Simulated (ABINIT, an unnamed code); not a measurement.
# TlI3 (Pm-3m): zone-centre phonons, part 2 of 3

Wanted: the vibrations of TlI3 (Pm-3m) at Γ, by two programs.

ABINIT 10.8.3; DFT LDA, scalar-relativistic, plane waves, HGH norm-conserving pseudopotentials.

So far. Step 2 (Relaxation): The volume changes by -4.9 % from the cell with which this run began. The relaxed cell has a = 5.783 Å (conventional setting).

The structure was built from a prototype and need not be the compound's stable phase.

### Step 4. Zone-centre response

At q = 0 one unit cell holds all displacements. The response is solved for single atoms along the cell's directions, and symmetry skips those that follow from others. The crystal is treated as a metal, which screens a static field, so no field response is asked.

The input, dfpt_gamma.abi:

```

# common to the responses
getwfk_filepath "gso_WFK"
kptopt 2
nqpt 1
qpt 0.0 0.0 0.0
asr 0
chneut 0

# displacements
rfphon 1
rfatpol 1 4
rfdir 1 1 1
tolvrs 1.0d-10
prtwf 0

# basis, mesh and filling
ecut 20.0
ixc 7
ngkpt 6 6 6
nshiftk 1
shiftk 0.0 0.0 0.0
istwfk *1
occopt 6
tsmear 0.01
nband 19
nstep 100
diemac 1000000.0
prtebands 0
prtgsr 0

# cell and atoms
acell 3*1.0 Angstrom
rprim 
    5.782963249 0.0 0.0
    0.0 5.782963249 0.0
    0.0 0.0 5.782963249
ntypat 2
znucl 81 53
natom 4
typat 1 2 2 2
xred 
    0.0 0.0 0.0
    0.5 0.0 0.0
    0.0 0.5 0.0
    0.0 0.0 0.5
pp_dirpath "./pseudo"
pseudos "Tl.hgh, I.hgh"
```

Run with:

```sh
> OMP_NUM_THREADS=1 mpirun -n 4 abinit dfpt_gamma.abi > dfpt_gamma.log
```

Numbers of over 12 decimals in the logs are rounded to 6 here.

dfpt_gamma.abo, the main output file:

```text
[banners, grids, parts of the stress and lines that vanish by symmetry left out]
- input  file    -> dfpt_gamma.abi
- output file    -> dfpt_gamma.abo
- root for input  files -> dfpt_gammai
- root for output files -> dfpt_gammao

 Symmetries : space group Pm -3 m (#221); Bravais cP (primitive cubic)
================================================================================
 Values of the parameters that define the memory need of the present run (RF).
     intxc =       0      iscf =       7    lmnmax =       6     lnmax =       6
     mgfft =      48  mpssoang =       3    mqgrid =    3001     natom =       4
  nloc_mem =       1    nspden =       1   nspinor =       1    nsppol =       1
      nsym =      48    n1xccc =       0    ntypat =       2    occopt =       6
   xclevel =       1
-    mband =          19        mffmem =           1         mkmem =          28
-   mkqmem =          28        mk1mem =          28           mpw =        5632
      nfft =      110592          nkpt =         112
- my_mband =          19
================================================================================
================================================================================

--------------------------------------------------------------------------------
------------- Echo of variables that govern the present computation ------------
--------------------------------------------------------------------------------
-
- outvars: echo of selected default values
-   iomode0 =  0 , fftalg0 =312 , wfoptalg0 =  0
-
- outvars: echo of global parameters not present in the input file
-  max_nthreads =    1
-
 -outvars: echo values of preprocessed input variables
 [... echo left out ...]
================================================================================

 chkinp: Checking input parameters for consistency.

[...]
== DATASET  1 ==================================================================
-   mpi_nproc: 4, omp_nthreads: 1 (-1 if OMP is not activated)

--- !DatasetInfo
iteration_state: {dtset: 1, }
dimensions: {natom: 4, nkpt: 112, mband: 19, nsppol: 1, nspinor: 1, nspden: 1, mpw: 5632, }
cutoff_energies: {ecut:  20.0, pawecutdg:  -1.0, }
electrons: {nelect:   2.40000000E+01, charge:   0.00000000E+00, occopt:   6.00000000E+00, tsmear:   1.00000000E-02, }
meta: {optdriver: 1, rfphon: 1, }
...

 mkfilename: getwfk from: gso_WFK

 Exchange-correlation functional for the present dataset will be:
  LDA: Perdew-Wang 92 LSD fit to Ceperley-Alder data - ixc=7
 Citation for XC functional:
  J.P.Perdew and Y.Wang, PRB 45, 13244 (1992)

 Real(R)+Recip(G) space primitive vectors, cartesian coordinates (Bohr,Bohr^-1):
 R(1)= 10.9282167  0.0000000  0.0000000  G(1)=  0.0915062  0.0000000  0.0000000
 R(2)=  0.0000000 10.9282167  0.0000000  G(2)=  0.0000000  0.0915062  0.0000000
 R(3)=  0.0000000  0.0000000 10.9282167  G(3)=  0.0000000  0.0000000  0.0915062
 Unit cell volume ucvol=  1.3051123E+03 bohr^3
 Angles (23,13,12)=  9.00000000E+01  9.00000000E+01  9.00000000E+01 degrees
 setup1 : take into account q-point for computing boxcut.

 getcut: wavevector=  0.0000  0.0000  0.0000  ngfft=  48  48  48
         ecut(hartree)=     20.000   => boxcut(ratio)=   2.18178

--- Pseudopotential description ------------------------------------------------
- pspini: atom type   1  psp file is ./pseudo/Tl.hgh

- pspini: atom type   2  psp file is ./pseudo/I.hgh

   3.97564069E+03                                ecore*ucvol(ha*bohr**3)
--------------------------------------------------------------------------------

 ==>  initialize data related to q vector <==

 The list of irreducible perturbations for this q vector is:
    1)    idir= 1    ipert=   1
    2)    idir= 1    ipert=   2
    3)    idir= 2    ipert=   2

[...]
The perturbation idir=   2  ipert=   1 is
 symmetric of a previously calculated perturbation.
 So, its SCF calculation is not needed.

 The perturbation idir=   3  ipert=   1 is
 symmetric of a previously calculated perturbation.
 So, its SCF calculation is not needed.

 The perturbation idir=   3  ipert=   2 is
 symmetric of a previously calculated perturbation.
 So, its SCF calculation is not needed.

 The perturbation idir=   1  ipert=   3 is
 symmetric of a previously calculated perturbation.
 So, its SCF calculation is not needed.

[...]
The perturbation idir=   2  ipert=   4 is
 symmetric of a previously calculated perturbation.
 So, its SCF calculation is not needed.

 The perturbation idir=   3  ipert=   4 is
 symmetric of a previously calculated perturbation.
 So, its SCF calculation is not needed.

--------------------------------------------------------------------------------
 Perturbation wavevector (in red.coord.)   0.000000  0.000000  0.000000
 Perturbation : displacement of atom   1   along direction   1
 Found     8 symmetries that leave the perturbation invariant.

[...]
dfpt_looppert : total number of electrons, from k and k+q
  fully or partially occupied states are    2.400000E+01 and    2.400000E+01.
 Initialisation of the first-order wave-functions :
  ireadwf=   0

--- !BeginCycle
iteration_state: {dtset: 1, }
solver: {iscf: 7, nstep: 100, nline: 4, wfoptalg: 0, }
tolerances: {tolvrs: 1.00E-10, }
...

     iter   2DEtotal(Ha)        deltaE(Ha) residm    vres2
-ETOT  1   46.498826644253     -1.742E+01 5.307E+00 1.572E+05
 ETOT  2   1.723149     -4.478E+01 9.713E-02 3.308E+03
 ETOT  3   1.122071     -6.011E-01 4.135E-02 1.036E+03
 ETOT  4  0.949313     -1.728E-01 8.768E-03 7.855E+01
 ETOT  5  0.940136     -9.177E-03 4.066E-03 2.693E+00
[...]
At SCF step   12       vres2   =  6.86E-11 < tolvrs=  1.00E-10 =>converged.
[...]
Mean square residual over all n,k,spin=   24.212E-12; max=  67.542E-10

 Thirteen components of 2nd-order total energy (hartree) are
 1,2,3: 0th-order hamiltonian combined with 1st-order wavefunctions
     kin0=   6.29695786E+01 eigvalue=   9.10200489E+00  local=  -3.88144914E+01
 4,5,6: 1st-order hamiltonian combined with 1st and 0th-order wfs
 loc psp =  -1.38639815E+01  Hartree=   1.66171554E+01     xc=  -6.72739060E+00
 note that "loc psp" includes a xc core correction that could be resolved
 7,8,9: eventually, occupation + non-local contributions
    edocc=   9.12713361E+00     enl0=   1.07041504E+01   enl1=  -1.12092300E+02
 1-9 gives the relaxation energy (to be shifted if some occ is /=2.0)
   erelax=  -6.29781407E+01
 10,11,12 Non-relaxation  contributions : frozen-wavefunctions and Ewald
 fr.local=  -2.02557210E+01 fr.nonlo=   6.00258737E+01  Ewald=   2.41479273E+01
 13,14 Frozen wf xc core corrections (1) and (2)
 frxc 1  =   0.00000000E+00  frxc 2 =   0.00000000E+00
 Resulting in :
 2DEtotal=    0.9399393159E+00 Ha. Also 2DEtotal=    0.255770517724E+02 eV
    (2DErelax=   -6.2978140685E+01 Ha. 2DEnonrelax=    6.3918080000E+01 Ha)
    (  non-var. 2DEtotal :    9.3993921867E-01 Ha)

[...]
Perturbation wavevector (in red.coord.)   0.000000  0.000000  0.000000
 Perturbation : displacement of atom   2   along direction   1
 Found     8 symmetries that leave the perturbation invariant.

[...]
dfpt_looppert : total number of electrons, from k and k+q
  fully or partially occupied states are    2.400000E+01 and    2.400000E+01.
 Initialisation of the first-order wave-functions :
  ireadwf=   0

--- !BeginCycle
iteration_state: {dtset: 1, }
solver: {iscf: 7, nstep: 100, nline: 4, wfoptalg: 0, }
tolerances: {tolvrs: 1.00E-10, }
...

     iter   2DEtotal(Ha)        deltaE(Ha) residm    vres2
-ETOT  1   513.21506585566     -1.795E+02 5.413E+00 1.620E+06
[...]
At SCF step   13       vres2   =  2.69E-11 < tolvrs=  1.00E-10 =>converged.
[...]
Mean square residual over all n,k,spin=   92.719E-13; max=  32.857E-10

 Thirteen components of 2nd-order total energy (hartree) are
 1,2,3: 0th-order hamiltonian combined with 1st-order wavefunctions
     kin0=   5.06015033E+02 eigvalue=   6.16485128E+01  local=  -9.03920107E+01
 4,5,6: 1st-order hamiltonian combined with 1st and 0th-order wfs
 loc psp =  -1.06391614E+03  Hartree=   1.90252824E+02     xc=  -6.17677370E+01
 note that "loc psp" includes a xc core correction that could be resolved
 7,8,9: eventually, occupation + non-local contributions
    edocc=   3.87927190E+01     enl0=   4.39026893E+01   enl1=  -3.12987924E+02
 1-9 gives the relaxation energy (to be shifted if some occ is /=2.0)
   erelax=  -6.88452032E+02
 10,11,12 Non-relaxation  contributions : frozen-wavefunctions and Ewald
 fr.local=   3.95534436E+02 fr.nonlo=   1.54930308E+02  Ewald=   1.42283756E+02
 13,14 Frozen wf xc core corrections (1) and (2)
 frxc 1  =   0.00000000E+00  frxc 2 =   0.00000000E+00
 Resulting in :
 2DEtotal=    0.4296468341E+01 Ha. Also 2DEtotal=    0.116912859514E+03 eV
    (2DErelax=   -6.8845203155E+02 Ha. 2DEnonrelax=    6.9274849989E+02 Ha)
    (  non-var. 2DEtotal :    4.2964689581E+00 Ha)

[...]
Perturbation wavevector (in red.coord.)   0.000000  0.000000  0.000000
 Perturbation : displacement of atom   2   along direction   2
 Found     4 symmetries that leave the perturbation invariant.

--------------------------------------------------------------------------------

--------------------------------------------------------------------------------

 dfpt_looppert : total number of electrons, from k and k+q
  fully or partially occupied states are    2.400000E+01 and    2.400000E+01.
 Initialisation of the first-order wave-functions :
  ireadwf=   0

--- !BeginCycle
iteration_state: {dtset: 1, }
solver: {iscf: 7, nstep: 100, nline: 4, wfoptalg: 0, }
tolerances: {tolvrs: 1.00E-10, }
...

     iter   2DEtotal(Ha)        deltaE(Ha) residm    vres2
-ETOT  1   306.16937168574     -3.967E+02 6.349E+00 1.028E+06
[...]
ETOT 13 -0.461237      1.876E-11 9.317E-09 1.104E-10
 ETOT 14 -0.461237      1.478E-11 3.512E-09 7.223E-12

 At SCF step   14       vres2   =  7.22E-12 < tolvrs=  1.00E-10 =>converged.
[...]
Mean square residual over all n,k,spin=   10.197E-12; max=  35.125E-10

 Thirteen components of 2nd-order total energy (hartree) are
 1,2,3: 0th-order hamiltonian combined with 1st-order wavefunctions
     kin0=   5.52575632E+02 eigvalue=   6.60847318E+01  local=  -9.94977790E+01
 4,5,6: 1st-order hamiltonian combined with 1st and 0th-order wfs
 loc psp =  -1.07708535E+03  Hartree=   1.77846781E+02     xc=  -6.45490605E+01
 note that "loc psp" includes a xc core correction that could be resolved
 7,8,9: eventually, occupation + non-local contributions
    edocc=   2.49116539E+01     enl0=   4.59946822E+01   enl1=  -3.29647938E+02
 1-9 gives the relaxation energy (to be shifted if some occ is /=2.0)
   erelax=  -7.03366642E+02
 10,11,12 Non-relaxation  contributions : frozen-wavefunctions and Ewald
 fr.local=   5.40344321E+02 fr.nonlo=   1.65283835E+02  Ewald=  -2.72275091E+00
 13,14 Frozen wf xc core corrections (1) and (2)
 frxc 1  =   0.00000000E+00  frxc 2 =   0.00000000E+00
 Resulting in :
 2DEtotal=   -0.4612365613E+00 Ha. Also 2DEtotal=   -0.125508862202E+02 eV
    (2DErelax=   -7.0336664205E+02 Ha. 2DEnonrelax=    7.0290540549E+02 Ha)
    (  non-var. 2DEtotal :   -4.6123628002E-01 Ha)

[...]
---- first-order wavefunction calculations are completed ----

 ==> Compute Derivative Database <==

 [... matrices left out ...]
  Phonon wavevector (reduced coordinates) :  0.00000  0.00000  0.00000
 Phonon energies in Hartree :
  -2.194798E-04 -2.194798E-04 -2.194798E-04 -1.311451E-04 -1.311451E-04
  -1.311451E-04  5.965316E-07  5.965347E-07  5.965439E-07  4.567508E-04
   4.567508E-04  4.567508E-04
 Phonon frequencies in cm-1    :
- -4.817024E+01 -4.817024E+01 -4.817024E+01 -2.878303E+01 -2.878303E+01
- -2.878303E+01  1.309236E-01  1.309242E-01  1.309263E-01  1.002452E+02
-  1.002452E+02  1.002452E+02

== END DATASET(S) ==============================================================
================================================================================

 -outvars: echo values of variables after computation
            acell      1.8897261259E+00  1.8897261259E+00  1.8897261259E+00 Bohr
           etotal     -4.6123656130E-01
            fcart      0.0000000000E+00  0.0000000000E+00  0.0000000000E+00
           strten      0.0000000000E+00  0.0000000000E+00  0.0000000000E+00
================================================================================
```

Hardware: 4 MPI ranks of Arm Neoverse V2, shared host.

This step gave:

* largest acoustic frequency at the zone centre before the sum rule: 0.13 cm⁻¹
* highest optical zone-centre mode (no LO-TO term): 100.2 cm⁻¹
* lowest optical zone-centre mode: -48.17 cm⁻¹

The acoustic modes at Γ come out as far as 0.1 cm⁻¹ from zero, where they should vanish, a small numerical error. The lowest optical mode is imaginary, 48i cm⁻¹, an instability at this level and on this k mesh.

(Continued in part 3 of 3.)

[Host names and launcher messages were left out of these logs when they were recorded.]

[Logs are printed without paths, hosts, clocks, repeated set-up lines and the standing remarks that a program may print on its own settings, such as how far it seeks lower states.]

[Hosts, paths, dates, database ids (printed as entryN), source tags and the programs' standing remarks are cut or masked in the printed files.]
